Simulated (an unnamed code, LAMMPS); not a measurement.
# Glassy 29BaO-71TiO2 (mol %) (65 atoms): from LDA to hybrid functionals, part 2 of 2

Aim: see how levels and forces of glassy 29BaO-71TiO2 (mol %) (65 atoms) change from semilocal to hybrid functionals, and at what cost.

unnamed code; Kohn-Sham DFT, PBE, PAW (set soft_2), plane waves.

The cell: 7 Ba, 17 Ti and 41 O. The quench rate of 10 K/ps far exceeds what a furnace or splat quench reaches. The network of bonds at the start is that of the classical potential that made the cell. The Brillouin zone is sampled at Γ only, in a cell whose shortest periodic width is 10 Å. No spin–orbit coupling is included.

So far. Step 9 (Functional B3LYP): Forces differ from the reference by 107 meV/Å r.m.s., 16 % of their size; the pressure by -1.1 GPa and the gap by +1.8 eV. It took 4 min and 24 cycles; the reference's time can't be set against it, since the two runs asked for unlike analyses. Step 10 (A changed input): The fault in the input: a cutoff in the wrong unit (basis.ecutwfc = "40 Ry/bohr"). The fix is to take out basis.ecutwfc.

### 12. What the reference run shows (continued)

Electrostatic potential energy in the bc plane at fractional x = 0.950, with atoms of Ba and Ti and O within 0.2 Å of it. With pseudopotentials it is smooth inside the atoms' cores, unlike the true potential.

Ten even steps from '0' (-31 eV) to '9' (13 eV), each cell a mean:
```
9876567899988899999999999999
8778889999988889999999999999
8789999999988889999999878899
9999999999984259999999767899
9998777899960017999999988999
9986434689971028999999999999
9874101378998789988889999999
9863000368999999865567899999
9874212478999998520025799999
9987545788999987300003789999
9998888889999987300003789999
9999999999999998520025899999
7999999999999998865567899843
2899999999999999988889999400
3999999988973259999999999500
8999999999950017999999998866
9999999999971027899999988788
9999998899997666789999987778
7999985589998754578989988876
0588886799998754578999999830
0464357899999876789999999820
4631014899999988899999999973
8720003799999999999999999999
9841015899999999999999999999
```
Columns run along b (9.8 Å; values clipped at the 3rd and 97th percentile), rows up along c (9.8 Å). Atoms in or near the plane, at fractional coordinates: Ba at (0.67, 0.57), Ti at (0.15, 0.06), O at (0.47, 0.79), O at (0.47, 0.34), O at (0.98, 0.15), O at (0.96, 0.41).

Mean Löwdin charges: Ba +1.78, O -0.75, Ti +1.26 e (they miss 0.62 % of the electrons, so they add up to more than the cell's charge). The largest share in the top eV of filled states is O p (93 % of the projected weight), and in the lowest eV of empty states Ti d (86 % of the projected weight).

### 13. Local order

Bonds and neighbours are counted at the geometry of the runs.

Density 4.25 g/cm³, 14.63 Å³ an atom.

Pair distribution functions g(r), in bins of 0.2 Å:

| r (Å) | total | O-O | O-Ti | O-Ba | Ti-Ti | Ti-Ba | Ba-Ba |
| --- | --- | --- | --- | --- | --- | --- | --- |
| 1.70 | 0.85 | 0.00 | 2.58 | 0.00 | 0.00 | 0.00 | 0.00 |
| 1.90 | 2.77 | 0.00 | 8.38 | 0.00 | 0.00 | 0.00 | 0.00 |
| 2.10 | 0.41 | 0.00 | 1.25 | 0.00 | 0.00 | 0.00 | 0.00 |
| 2.30 | 0.07 | 0.00 | 0.21 | 0.00 | 0.00 | 0.00 | 0.00 |
| 2.50 | 0.22 | 0.28 | 0.26 | 0.20 | 0.00 | 0.00 | 0.00 |
| 2.70 | 1.75 | 3.54 | 0.00 | 2.50 | 0.00 | 0.00 | 0.00 |
| 2.90 | 1.71 | 2.96 | 0.13 | 3.58 | 0.00 | 0.00 | 0.00 |
| 3.10 | 0.71 | 0.99 | 0.17 | 1.67 | 0.53 | 0.00 | 0.00 |
| 3.30 | 0.97 | 1.00 | 0.49 | 1.48 | 1.91 | 1.17 | 1.40 |
| 3.50 | 1.02 | 0.80 | 0.62 | 0.97 | 3.41 | 2.33 | 0.00 |
| 3.70 | 1.03 | 0.72 | 0.79 | 0.76 | 2.32 | 3.94 | 0.00 |
| 3.90 | 0.99 | 0.50 | 1.21 | 0.52 | 1.02 | 4.00 | 1.98 |
| 4.10 | 0.95 | 0.67 | 1.51 | 0.39 | 0.47 | 1.88 | 0.00 |
| 4.30 | 0.95 | 0.56 | 1.61 | 0.43 | 0.56 | 1.56 | 0.82 |
| 4.50 | 1.10 | 0.82 | 1.69 | 0.99 | 0.77 | 0.32 | 1.51 |
| 4.70 | 0.97 | 0.85 | 1.28 | 0.90 | 0.95 | 0.44 | 0.00 |

Bonds by pair of elements; cutoffs follow the first minimum of g(r), held within bounds set by covalent radii, and pairs that aren't listed don't count as bonded:

| pair A-B | cutoff (Å) | bonds | mean length (Å) | spread (Å) | shortest (Å) | B about A | A about B |
| --- | --- | --- | --- | --- | --- | --- | --- |
| O-Ti | 2.64 | 84 | 1.92 | 0.164 | 1.76 | 2.05 | 4.94 |
| O-Ba | 3.62 | 71 | 3.03 | 0.259 | 2.58 | 1.73 | 10.1 |

The cutoff for O-Ba falls short of the minimum of g(r), so counts run low and odd coordinations can be artefacts.

How many atoms have how many bonded neighbours:

| element | mean | 2 | 3 | 4 | 5 | 6 | 7 | 10 | 11 | 12 |
| --- | --- | --- | --- | --- | --- | --- | --- | --- | --- | --- |
| Ba | 10.1 | 0 | 0 | 0 | 0 | 0 | 1 | 3 | 2 | 1 |
| O | 3.78 | 1 | 12 | 23 | 5 | 0 | 0 | 0 | 0 | 0 |
| Ti | 4.94 | 0 | 0 | 4 | 10 | 3 | 0 | 0 | 0 | 0 |

Rings of the network by King's shortest-path rule, up to 12 atoms, one path for each pair of neighbours; H, halogens, alkali and alkaline-earth atoms are left out, and the last column divides by all other atoms, bonded or not:

| ring size (atoms) | rings | per network atom |
| --- | --- | --- |
| 4 | 3 | 0.052 |
| 6 | 6 | 0.103 |
| 8 | 18 | 0.31 |
| 10 | 12 | 0.207 |
| 12 | 24 | 0.414 |

For some of the pairs, g(r) has its first main peak near 2.8 Å (O-O), 1.9 Å (O-Ti), 2.9 Å (O-Ba) and 3.6 Å (Ti-Ti). Rings of 12 atoms are the most common (38 % of those counted); sizes run from 4 to 12, where the search stops.

The surroundings of O37, which bears the longest force, nearest first, numbered as they follow in the input and with coordinates relative to it.

| atom | x | y | z | distance (Å) | bonds | Löwdin charge (e) | Fx | Fy | Fz (eV/Å) |
| --- | --- | --- | --- | --- | --- | --- | --- | --- | --- |
| O37 | 0.00 | 0.00 | 0.00 | 0.00 | 4 | -0.74 | -0.16 | -1.57 | 1.52 |
| Ti10 | 0.66 | -0.46 | -1.56 | 1.76 | 4 | 1.19 | 0.17 | 0.73 | 0.45 |
| Ti14 | -0.88 | 1.65 | 0.46 | 1.92 | 6 | 1.27 | 0.07 | 1.78 | -0.70 |
| O45 | -1.85 | 1.37 | -1.19 | 2.58 | 4 | -0.86 | -0.26 | -0.23 | 0.10 |
| O46 | 0.77 | 1.98 | 1.61 | 2.66 | 3 | -0.71 | -0.96 | -0.43 | 0.40 |
| O28 | 0.27 | -2.23 | -1.51 | 2.71 | 4 | -0.68 | -0.20 | 0.29 | 0.13 |
| O53 | 1.15 | 2.35 | -1.00 | 2.80 | 4 | -0.86 | -0.20 | -0.06 | -0.44 |
| O54 | -2.02 | 0.95 | 1.73 | 2.83 | 5 | -0.74 | -0.65 | -0.62 | 0.18 |
| Ba3 | 0.76 | -1.77 | 2.18 | 2.91 | 7 | 1.79 | -0.59 | -0.34 | -0.19 |
| Ba5 | -2.49 | -1.45 | -0.67 | 2.96 | 11 | 1.78 | 0.28 | 0.06 | -1.12 |
| O50 | 2.42 | -0.39 | -1.70 | 2.98 | 3 | -0.65 | -0.01 | -0.18 | -1.13 |

The column of bonds counts only the pairs O-Ti within 2.64 Å, O-Ba within 3.62 Å; other neighbours, such as metal atoms beside each other in a compound, aren't counted, and periodic images can show an atom twice.

### 14. Outcome

| Property | Result |
| --- | --- |
| free energy per atom | -1653.7962 eV/atom |
| pressure | 3.231 GPa |
| r.m.s. force component | 0.6576 eV/Å |
| gap (highest filled to lowest empty level) | 2.585 eV |
| wall time of the 7 DFT runs | 15 min |

What this shows: In order of size, the gap is 2.52 eV (LDA), 2.57 eV (PBEsol), 2.58 eV (PBE), 2.93 eV (r2SCAN), 4.12 eV (HSE06), 4.39 eV (B3LYP) and 4.89 eV (PBE0). Among the changes of functional, dispersion, potentials or spin set against this reference, functional LDA moves the forces most, by 162 meV/Å r.m.s. (25 %). The gap changes by +1.53 eV with HSE06.

Between filled and empty levels lie 2.58 eV (at Γ alone); a semilocal functional tends to put such gaps too low. In a disordered cell it changes from sample to sample, and tail or defect levels can set it.

**Limits.** The geometry was minimised with a classical potential after classical dynamics and isn't relaxed at this level: its force components are 0.66 eV/Å r.m.s. The pressure of 3.2 GPa belongs to a cell and atoms that aren't relaxed at this level.

Wall times in the study that this comes from, which may hold more runs than are used here (Ba7Ti17O41, 65 atoms), on shared hosts:

| program | run | level | k-mesh | cutoff | hardware | wall time |
| --- | --- | --- | --- | --- | --- | --- |
| unnamed code | SCF and DOS | PBE | 1×1×1 | 420 eV | 4 threads of Arm Neoverse V1 | 17 s |
| unnamed code | SCF and DOS | HSE06 | 1×1×1 | 420 eV | 4 threads of Arm Neoverse V1 | 4.7 min |
| unnamed code | SCF and DOS | r2SCAN | 1×1×1 | 500 eV | 4 threads of Arm Neoverse V1 | 38 s |
| unnamed code | SCF and DOS | LDA | 1×1×1 | 420 eV | 4 threads of Arm Neoverse V1 | 15 s |
| unnamed code | SCF and DOS | PBE0 | 1×1×1 | 420 eV | 4 threads of Arm Neoverse V1 | 4.5 min |
| unnamed code | SCF and DOS | PBEsol | 1×1×1 | 420 eV | 4 threads of Arm Neoverse V1 | 15 s |
| unnamed code | SCF and DOS | B3LYP | 1×1×1 | 420 eV | 4 threads of Arm Neoverse V1 | 4 min |

[Logs are printed without paths, hosts, clocks, repeated set-up lines and the standing remarks that a program may print on its own settings, such as how far it seeks lower states.]

[Hosts, paths, dates, database ids (printed as entryN), source tags and the programs' standing remarks are cut or masked in the printed files.]
